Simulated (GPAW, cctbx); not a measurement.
# Reading charge transfer from structure factors

Ga2Co2S5, P-3m1 (no. 164), a = 3.5510 Å, b = 3.5510 Å, c = 15.1809 Å, α = 90.00°, β = 90.00°, γ = 120.00°.

```csv
atom,mult.,x,y,z
Ga1,2,2/3,1/3,0.1921
Co1,2,2/3,1/3,0.5941
S1,2,2/3,1/3,0.8817
S2,2,2/3,1/3,0.3428
S3,1,0,0,1/2
```

The start was made by putting kin elements into a known structure type; the compound need not exist, or be stable, in this form.

Absolute values of the static structure factors of the conventional cell from DFT (PBE, GPAW) against free spherical atoms, in electrons:

```csv
hkl,d (Å),free atoms,crystal
001,15.181,32.44,32.53
002,7.590,19.23,19.11
003,5.060,44.62,44.45
004,3.795,58.23,58.96
100,3.075,60.91,61.37
005,3.036,56.77,56.72
1 0 -1,3.014,29.36,29.08
101,3.014,19.02,18.71
102,2.850,52.13,52.18
1 0 -2,2.850,0.82,1.09
```

**Question.** Which way does charge move, and which reflections show it best?

Project each element's phase sum on the total phase. |F| rises if density moves to atoms that scatter in phase and falls if it moves to atoms that scatter against it; the rule is for low angles, since changes of shape take over beyond. Where all elements are in phase the terms compete, and the compactness of the donor's and the acceptor's density matters too.

| hkl | Ga in phase | Co in phase | S in phase | change (e) | (%) |
| --- | --- | --- | --- | --- | --- |
| 001 | -0.7 | +1.7 | +0.6 | +0.10 | +0.3 |
| 002 | +1.5 | -0.8 | -0.4 | -0.12 | -0.6 |
| 003 | +1.8 | -0.4 | +0.3 | -0.17 | -0.4 |
| 004 | -0.2 | +1.4 | +2.4 | +0.73 | +1.3 |
| 100 | +1.0 | +1.0 | +1.0 | +0.46 | +0.8 |
| 005 | +1.9 | +2.0 | -3.1 | -0.05 | -0.1 |
| 1 0 -1 | +2.0 | -1.8 | +1.5 | -0.28 | -1.0 |
| 101 | +1.3 | -0.1 | -0.9 | -0.32 | -1.7 |

Low-angle reflections that set elements apart and change by more than 0.05 e: 001, 002, 003, 004, 1 0 -1 and 101 (005 hardly moves and tells little). The signs fit a gain of density on Co and S and a loss on Ga. The best witness is 101, -1.7 %, where Co enters with -0.1. The real-space density agrees: Voronoi charges Ga +0.26, Co -0.08, S -0.08 e. The shortest bond, Co–S, has Δρ = +0.09 e/Å³ at its midpoint, on a slope that rises towards one atom. Limits: a ferromagnetic start is the only order tried, and the real ground state may be antiferromagnetic or insulating; no Hubbard U on Co.

What the underlying runs cost (Ga2Co2S5), on shared hosts:

| program | run | level | atoms | k-mesh | cutoff | hardware | wall time |
| --- | --- | --- | --- | --- | --- | --- | --- |
| GPAW | relaxation | PBE, spin-polarised | 9 | 5×5×1 | 570 eV | 4 MPI ranks of Arm Neoverse V1 | 6.7 min |
| GPAW | SCF and density | PBE, spin-polarised | 9 | 6×6×2 | 450 eV | 4 MPI ranks of Arm Neoverse V1 | 37 s |
| cctbx | structure factors | – | – | – | – | 1 thread of Arm Neoverse V1 | 0.31 s |

Each time is that of one step. Some steps read the files of earlier runs, which need not all be listed here.

[Outputs are excerpts: Python notices, other lines and further rows are left out; steps that failed or that the build refused (PBEsol, TPSS) are not shown.]

[Logs are printed without paths, hosts, clocks, repeated set-up lines and the standing remarks that a program may print on its own settings, such as how far it seeks lower states.]
